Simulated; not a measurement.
## What TaInS3 (model cell, started as cubic perovskite with Ta in the octahedra) distorts into

Aim: this structure of TaInS3 (model cell, started as cubic perovskite with Ta in the octahedra) is to be tested for unstable modes, and one is followed downhill.

Calculated with an electronic-structure code; DFT PBE, scalar-relativistic, plane waves, PAW; PAW set soft_1.

This is a report of a sequence of runs, with most program output left out.

The structure was built from a prototype and need not be the compound's stable phase.

## 1. The starting structure

Symmetry: Pm-3m, No. 221, cubic system. Conventional cell: a = 4.858 Å, b = 4.858 Å, c = 4.858 Å, α = 90.00°, β = 90.00°, γ = 90.00°. In has 12 S at 3.43 Å nearest. Nearest to Ta lie 6 S at 2.43 Å. S has 2 Ta at 2.43 Å nearest. Farther neighbours and most contacts between anions are not listed.

## 2. Phonons on a q mesh

The cell comes from relaxations at this level that are not shown. Stability and thermal properties need the whole zone. Linear response on a 2×2×2 q mesh gives force constants as far as a supercell of that size would.

File input.yaml:

```yaml
crystal:
  lattice:
    - [4.8575955774, 0.0, 0.0]
    - [0.0, 4.8575955774, 0.0]
    - [0.0, 0.0, 4.8575955774]
  atoms:
    - { symbol: In, position: [0.0, 0.0, 0.0] }
    - { symbol: Ta, position: [0.5, 0.5, 0.5] }
    - { symbol: S, position: [0.5, 0.5, 0.0] }
    - { symbol: S, position: [0.5, 0.0, 0.5] }
    - { symbol: S, position: [0.0, 0.5, 0.5] }
kpoints:
  mp_grid: { grid: [8, 8, 8] }
hamiltonian:
  xc: pbe
  pseudopotentials: { kind: paw, paw: { folder: soft_1 } }
scf:
  occupations: { method: methfessel_paxton, width: 0.2 }
output:
  eigenvalues: true
phonons:
  method: dfpt
  qmesh: [2, 2, 2]
  temperatures: { t_max: 1000, t_step: 50 }
  qpath:
    path:
      - [[0.0, 0.0, 0.0], [0.0, 0.5, 0.0], [0.5, 0.5, 0.0], [0.0, 0.0, 0.0], [0.5, 0.5, 0.5], [0.0, 0.5, 0.0]]
      - [[0.5, 0.5, 0.5], [0.5, 0.5, 0.0]]
    npoints: 10
```

On the command line:

```bash
$ dft run input.yaml --threads 4 --pin off --max-ram 16384MiB --backend cpu --events-out ev --progress --plain --runs-dir out
```

Wall time 3.8 min (4 threads of Arm Neoverse V1, shared host); peak memory 1.2 GiB; 15 min of CPU time.

Numbers from this step:

- volume per atom: 22.92 Å³
- gap on the k-mesh: 0 eV
- sum-rule residual before enforcement: 1.07e-5 eV/Å²
- lowest frequency on the path: -101.4 cm⁻¹
- point group: m-3m
- highest frequency on the path or at a solved wavevector: 477.1 cm⁻¹
- highest optical mode at the zone centre (no LO-TO term): 301.7 cm⁻¹
- lowest optical zone-centre mode: -42.99 cm⁻¹
- lowest mode on the q mesh (acoustic modes at Γ apart): -101.4 cm⁻¹

Frequencies (cm⁻¹) solved at each irreducible wavevector; negative means imaginary. Frequencies by wavevector, by row:

| q in reciprocal lattice units | star | mode 1 | mode 2 | mode 3 | mode 4 | mode 13 | mode 14 | mode 15 |
| --- | --- | --- | --- | --- | --- | --- | --- | --- |
| 0 0 0 | 1 | -43 | -43 | -43 | 0 | 301.7 | 301.7 | 301.7 |
| 0 0 -0.5 | 3 | -19.8 | -19.8 | 19 | 19 | 286.5 | 286.5 | 417.1 |
| 0 -0.5 -0.5 | 3 | -92.3 | -26.6 | 14.6 | 14.6 | 201.9 | 271.6 | 451 |
| -0.5 -0.5 -0.5 | 1 | -101.4 | -101.4 | -95.2 | -95.2 | 190.7 | 190.7 | 477.1 |

Interpolated from a 2×2×2 q mesh. Phonon branches along the path, in cm⁻¹:

| point | branch 1 | branch 2 | branch 3 | branch 4 | branch 12 | branch 13 | branch 14 | branch 15 |
| --- | --- | --- | --- | --- | --- | --- | --- | --- |
| Γ | -43 | -43 | -43 | 0 | 112 | 302 | 302 | 302 |
| halfway | -23 | -23 | 22 | 22 | 130 | 295 | 295 | 360 |
| X | -20 | -20 | 19 | 19 | 180 | 286 | 286 | 417 |
| halfway | -23 | 15 | 18 | 20 | 192 | 247 | 280 | 432 |
| M | -92 | -27 | 15 | 15 | 185 | 202 | 272 | 451 |
| halfway | -22 | 13 | 22 | 23 | 170 | 275 | 288 | 394 |
| Γ | -43 | -43 | -43 | 0 | 112 | 302 | 302 | 302 |
| halfway | 4 | 15 | 15 | 30 | 168 | 250 | 250 | 425 |
| R | -101 | -101 | -95 | -95 | 191 | 191 | 191 | 477 |
| halfway | -24 | 10 | 10 | 20 | 190 | 210 | 218 | 452 |
| X | -20 | -20 | 19 | 19 | 180 | 286 | 286 | 417 |
| jump to R | -101 | -101 | -95 | -95 | 191 | 191 | 191 | 477 |
| halfway | -94 | -25 | -25 | 20 | 182 | 182 | 196 | 468 |
| M | -92 | -27 | 15 | 15 | 185 | 202 | 272 | 451 |

Symmetry leaves 4 wavevectors to solve. The lowest mode among them, the acoustic zeros apart, lies at q = (-0.5, -0.5, -0.5) and is imaginary, 101.4i cm⁻¹, so the energy falls along it.

## 3. The mode frozen in, largest atomic shift 0 Å

The mode followed lies at q = (-0.5, -0.5, -0.5) with frequency 101.4i cm⁻¹ and is 2-fold degenerate, the softest among the wavevectors solved. At small amplitude the distorted cell has space group no. 139 by a symmetry search on the positions. The undistorted cell that holds it gives the zero of energy on the same k mesh.

System of this step: TaInS3 (model cell, started as cubic perovskite with Ta in the octahedra). It takes space group Pm-3m (No. 221, cubic). The conventional cell has a = 4.858 Å, b = 4.858 Å, c = 4.858 Å, α = 90.00°, β = 90.00°, γ = 90.00°. Nearest to In lie 12 S at 3.43 Å. Nearest to Ta lie 6 S at 2.43 Å. Nearest to S lie 2 Ta at 2.43 Å. Farther neighbours and most contacts between anions are not listed.

input.yaml, the sections that differ from step 2:

```yaml
crystal:
  lattice:
    - [4.8575955774, 4.8575955774, 0.0]
    - [4.8575955774, 0.0, 4.8575955774]
    - [4.8575955774, 0.0, -4.8575955774]
  atoms:
    - { symbol: In, position: [0.0, 0.0, 1.0] }
    - { symbol: In, position: [0.0, 0.5, 0.5] }
    - { symbol: Ta, position: [0.5, 0.25, 0.75] }
    - { symbol: Ta, position: [0.5, 0.75, 0.25] }
    - { symbol: S, position: [0.5, 0.0, 1.0] }
    - { symbol: S, position: [0.5, 0.5, 0.5] }
    - { symbol: S, position: [0.0, 0.0, 0.5] }
    - { symbol: S, position: [0.0, 0.5, 0.0] }
    - { symbol: S, position: [0.5, 0.0, 0.5] }
    - { symbol: S, position: [0.5, 0.5, 0.0] }
output:
  forces: true
  stress: true
  eigenvalues: true
# kpoints, hamiltonian, scf: as in step 2
# phonons: removed
```

Wall time 5 s (4 threads); peak memory 0.76 GiB; 19 s of CPU time.

This step gave:

| Quantity | Value |
| --- | --- |
| pressure | -0.05682 GPa |
| energy from the undistorted cell | 0 meV/atom |

The run ends at a pressure of -0.06 GPa.

## 4. The mode frozen in, largest atomic shift 0.04 Å

The atoms are moved along the unstable eigenvector, the largest shift by 0.04 Å, with the cell fixed.

input.yaml, the sections that differ from step 3:

```yaml
crystal:
  lattice:
    - [4.8575955774, 4.8575955774, 0.0]
    - [4.8575955774, 0.0, 4.8575955774]
    - [4.8575955774, 0.0, -4.8575955774]
  atoms:
    - { symbol: In, position: [0.0, 0.0, 1.0] }
    - { symbol: In, position: [0.0, 0.5, 0.5] }
    - { symbol: Ta, position: [0.5, 0.25, 0.75] }
    - { symbol: Ta, position: [0.5, 0.75, 0.25] }
    - { symbol: S, position: [0.5, -0.0020586317, 1.0020586317] }
    - { symbol: S, position: [0.5, 0.5020586317, 0.4979413683] }
    - { symbol: S, position: [-0.0082345266, 0.0041172633, 0.5041172633] }
    - { symbol: S, position: [0.0082345266, 0.4958827367, -0.0041172633] }
    - { symbol: S, position: [0.5, -0.0020586317, 0.4979413683] }
    - { symbol: S, position: [0.5, 0.5020586317, 0.0020586317] }
# kpoints, hamiltonian, scf, output: as in step 3
```

It took 10 s on 4 threads; peak memory 0.93 GiB.

Numbers from this step:

- pressure: 0.03730 GPa
- energy from the undistorted cell: -0.917 meV/atom

The energy, extrapolated to zero smearing, is -0.92 meV/atom against the undistorted cell.

The run ends at a pressure of 0.04 GPa, with forces up to 0.041 eV/Å.

## 5. Energy along the mode, all amplitudes (two of the runs are shown above)

An imaginary frequency means negative curvature, so the energy should fall and then rise again as anharmonic terms take over.

This step gave:

```yaml
depth_at_the_lowest_point_sampled: 0.917 meV/atom
largest_atomic_shift_at_that_point: 0.04 Å
```

The energy from the parent by largest atomic shift:

| largest atomic shift (Å) | energy from the parent (meV/atom) |
| --- | --- |
| 0.0000 | 0 |
| 0.0400 | -0.917 |
| 0.0800 | 0.102 |
| 0.1400 | 13.3 |

Displacement at unit largest shift by atom:

| atom | x (Å) | y (Å) | z (Å) | size |
| --- | --- | --- | --- | --- |
| In1 | 0.00 | 0.00 | 0.00 | 0.00 |
| In2 | 0.00 | 0.00 | 0.00 | 0.00 |
| Ta3 | 0.00 | 0.00 | 0.00 | 0.00 |
| Ta4 | 0.00 | 0.00 | 0.00 | 0.00 |
| S5 | 0.00 | 0.00 | -0.50 | 0.50 |
| S6 | 0.00 | 0.00 | 0.50 | 0.50 |
| S7 | 0.00 | -1.00 | 0.00 | 1.00 |
| S8 | 0.00 | 1.00 | 0.00 | 1.00 |
| S9 | -0.50 | 0.00 | 0.00 | 0.50 |
| S10 | 0.50 | 0.00 | 0.00 | 0.50 |

The lowest of the steps tried is at 0.04 Å, 0.917 meV/atom below the parent; the bottom of the well need not coincide with a step.

## 6. Relaxation from the frozen mode

Starting from the lowest point found, all atoms and the cell are let go, so that strain and other modes of the same symmetry can join in.

input.yaml: that of step 4 with these lines changed.

```diff
@@ -27 +27,6 @@
   eigenvalues: true
+relax:
+  adjacent_minimum: "off"
+  f_tol: 0.002
+  max_steps: 120
+  cell: { stress_tol: 0.03 }
```

It took 94 s on 4 threads; peak memory 0.98 GiB.

The steps of the relaxation:

| step | energy less that of the first step (eV) | largest force component (eV/Å) | pressure (GPa) | volume (Å³) |
| --- | --- | --- | --- | --- |
| 1 | 0.0000 | 0.0414 | 0.04 | 229.24 |
| 2 | -0.0003 | 0.0345 | -0.01 | 229.41 |
| 3 | -0.0006 | 0.0298 | 0.06 | 229.39 |
| 4 | -0.0007 | 0.0124 | -0.01 | 229.52 |
| 5 | -0.0007 | 0.0127 | -0.01 | 229.52 |
| 6 | 0.0023 | 0.0080 | -0.16 | 229.97 |
| 7 | -0.0002 | 0.0459 | 0.01 | 229.58 |
| 8 | -0.0007 | 0.0001 | 0.00 | 229.49 |
| 9* | -0.0007 | 0.0001 | 0.00 | 229.49 |

Relaxation steps marked * repeat the geometry before them on a plane-wave basis chosen anew for their cell, so energy and pressure can jump there. Relaxation steps 6, 7 were tried and not accepted.

Forces are held to the 16 operations that the run works with; a distortion that breaks them can't arise in this run.

| conventional cell, symmetrised | before | after | change |
| --- | --- | --- | --- |
| a (Å) | 6.870 | 6.870 | +0.0 % |
| b (Å) | 6.870 | 6.870 | +0.0 % |
| c (Å) | 9.715 | 9.726 | +0.1 % |
| volume (Å³/atom) | 22.92 | 22.95 | +0.1 % |

Numbers from this step:

```
pressure        : 1.43e-4 GPa
volume per atom : 22.95 Å³
```

The distorted start has space group I4/mmm; the relaxation ends in I4/mmm.

## 7. The new phase in its own primitive cell

The relaxed structure is symmetrised, reduced to its primitive cell and relaxed tightly, as its phonons need.

input.yaml, the sections that differ from step 6:

```yaml
crystal:
  lattice:
    - [-3.4348524687, 3.4348524687, 4.8628628639]
    - [3.4348524687, -3.4348524687, 4.8628628639]
    - [3.4348524687, 3.4348524687, -4.8628628639]
  atoms:
    - { symbol: In, position: [0.75, 0.25, 0.5] }
    - { symbol: In, position: [0.25, 0.75, 0.5] }
    - { symbol: Ta, position: [0.0, 0.0, 0.0] }
    - { symbol: Ta, position: [0.5, 0.5, 0.0] }
    - { symbol: S, position: [0.7474453585, 0.2525546415, 0.0] }
    - { symbol: S, position: [0.2525546415, 0.7474453585, 0.0] }
    - { symbol: S, position: [0.244872812, 0.244872812, 0.0] }
    - { symbol: S, position: [0.755127188, 0.755127188, 0.0] }
    - { symbol: S, position: [0.2525546415, 0.2525546415, 0.505109283] }
    - { symbol: S, position: [0.7474453585, 0.7474453585, 0.494890717] }
relax:
  adjacent_minimum: "off"
  f_tol: 0.001
  max_steps: 60
  cell: { stress_tol: 0.01 }
# kpoints, hamiltonian, scf, output: as in step 6
```

The job ended after 23 s (4 threads; peak memory 0.97 GiB).

Little changed from the start: no atom moved by 0.005 Å and no cell edge by 0.1 %.

Numbers from this step:

```yaml
pressure: 1.45e-4 GPa
```

The largest force component left is 0.075 meV/Å and the pressure is 0.000 GPa, within the tolerances set. The cell now holds 22.95 Å³/atom.

## 8. Modes of the new phase

A relaxed structure may still be a saddle point, so its zone-centre modes are computed. No field response is asked, since the mesh shows no gap.

input.yaml: that of step 7 with these lines changed.

```diff
@@ -24,9 +24,4 @@
 output:
-  forces: true
-  stress: true
   eigenvalues: true
-relax:
-  adjacent_minimum: "off"
-  f_tol: 0.001
-  max_steps: 60
-  cell: { stress_tol: 0.01 }
+phonons:
+  method: dfpt
```

Run time: 18 min. Hardware: 4 threads; peak memory 8.5 GiB; 72 min of CPU time.

This step gave:

* sum-rule residual before enforcement: 7.70e-5 eV/Å²
* point group: 4/mmm
* highest optical mode at the zone centre (no LO-TO term): 476.9 cm⁻¹
* lowest optical zone-centre mode: -92.44 cm⁻¹

Patterns of degenerate modes are one choice out of their space. Modes at Γ, with each element's share of the kinetic energy (negative means imaginary):

| mode | frequency (cm⁻¹) | symmetry | In % | Ta % | S % |
| --- | --- | --- | --- | --- | --- |
| 1 | -92.4 | A2g | 0 | 0 | 100 |
| 2 | -87.5 | Eg | 0 | 0 | 100 |
| 3 | -87.5 | Eg | 0 | 0 | 100 |
| 4 | -63.5 | B2g | 0 | 0 | 100 |
| 5 | -27.0 | Eu | 35 | 2 | 63 |
| 6 | -27.0 | Eu | 35 | 2 | 63 |
| 7 | -21.9 | A2u | 48 | 3 | 50 |
| 8 | 0.0 | acoustic | 29 | 46 | 25 |
| 9 | 0.0 | acoustic | 29 | 46 | 25 |
| 10 | 0.0 | acoustic | 29 | 46 | 25 |
| 11 | 23.4 | B1g | 100 | 0 | 0 |
| 12 | 24.0 | Eg | 100 | 0 | 0 |
| 13 | 24.0 | Eg | 100 | 0 | 0 |
| 14 | 36.1 | Eu | 35 | 52 | 12 |
| 15 | 36.1 | Eu | 35 | 52 | 12 |
| 16 | 41.0 | A2u | 23 | 56 | 21 |
| 17 | 112.9 | B1u | 0 | 0 | 100 |
| 18 | 113.2 | Eu | 0 | 0 | 100 |
| 19 | 113.2 | Eu | 0 | 0 | 100 |
| 20 | 154.2 | Eu | 0 | 97 | 3 |
| 21 | 154.2 | Eu | 0 | 97 | 3 |
| 22 | 154.6 | A2u | 0 | 90 | 10 |
| 23 | 192.2 | Eg | 0 | 0 | 100 |
| 24 | 192.2 | Eg | 0 | 0 | 100 |
| 25 | 193.8 | B1g | 0 | 0 | 100 |
| 26 | 226.6 | A1g | 0 | 0 | 100 |
| 27 | 307.3 | Eu | 0 | 2 | 98 |
| 28 | 307.3 | Eu | 0 | 2 | 98 |
| 29 | 313.6 | A2u | 0 | 5 | 95 |
| 30 | 476.9 | A1g | 0 | 0 | 100 |

Displacements in mode 1 (-92.4 cm⁻¹), the largest set to 1:
```
In1  0.00  0.00  0.00
In2  0.00  0.00  0.00
Ta3  0.00  0.00  0.00
Ta4  0.00  0.00  0.00
S5  -1.00 -1.00  0.00
S6   1.00  1.00  0.00
S7   0.00  0.00  0.00
S8   0.00  0.00  0.00
S9   1.00 -1.00  0.00
S10 -1.00  1.00  0.00
```

Displacements in mode 5 (-27.0 cm⁻¹), the largest set to 1:
```
In1  0.07  0.62  0.00
In2  0.07  0.62  0.00
Ta3  0.02  0.16  0.00
Ta4  0.00  0.00  0.00
S5  -0.28 -0.86  0.00
S6  -0.28 -0.86  0.00
S7  -0.11 -1.00  0.00
S8  -0.11 -1.00  0.00
S9   0.10 -0.81  0.00
S10  0.10 -0.81  0.00
```

Before it was imposed, the acoustic sum rule was missed by 7.7e-5 eV/Å². Small misses are needed for a sound result but don't prove that mesh and cutoff are converged. The lowest optical mode is imaginary, 92.4i cm⁻¹, so the energy falls along it.

## 9. Outcome

```yaml
unstable_mode_of_the_parent: q = (-0.5, -0.5, -0.5), 101i cm⁻¹
depth_at_the_lowest_point_sampled: 0.917 meV/atom
largest_atomic_shift_at_that_point: 0.04 Å
space_group_reached_within_0p01_a: I4/mmm
energy_gained_over_the_parent_first_relaxation_on_the_mesh_of_the_frozen_mode: 1.09 meV/atom
volume_per_atom_phase_reached: 22.9 Å³
lowest_optical_zone_centre_mode_phase_reached: -92.4 cm⁻¹
highest_optical_mode_at_the_zone_centre_no_lo_to_term_phase_reached: 477 cm⁻¹
```

In words: Along this mode the structure falls into I4/mmm, 1.09 meV/atom below the parent. At the parent's cell the well is 0.917 meV/atom deep on the steps tried, with its lowest point at a shift of 0.04 Å. Relaxing atoms and cell changes the gain by +0.17 meV/atom against the lowest step (energies at zero smearing). The new phase still has an imaginary mode at the zone centre of its cell, so it is a saddle point on the way to a lower structure. How so shallow a well moves with the k mesh was not tested. Of the 6 patterns followed to their end from this parent, this one ends 79.8 meV/atom above the lowest, R-3c. Another end point lies within 1 meV/atom; how such a difference moves with mesh and cutoff was not tested. Each path keeps the symmetry of its pattern, so a lower phase may lie along a pattern not tried. With no gap, or one that is small against the smearing, the frequencies hang on the k mesh and the smearing, most of all near Kohn anomalies. A semilocal functional can close a gap that the real compound would have, so the metallic treatment may be an artefact of the level. Spin-orbit coupling is left out, which can matter for the heavy elements here. The starting cell was built on a prototype and not taken from a measurement, so the phase need not exist.

[Logs are printed without paths, hosts, clocks, repeated set-up lines and the standing remarks that a program may print on its own settings, such as how far it seeks lower states.]

[Hosts, paths, dates, database ids (printed as entryN), source tags and the programs' standing remarks are cut or masked in the printed files.]
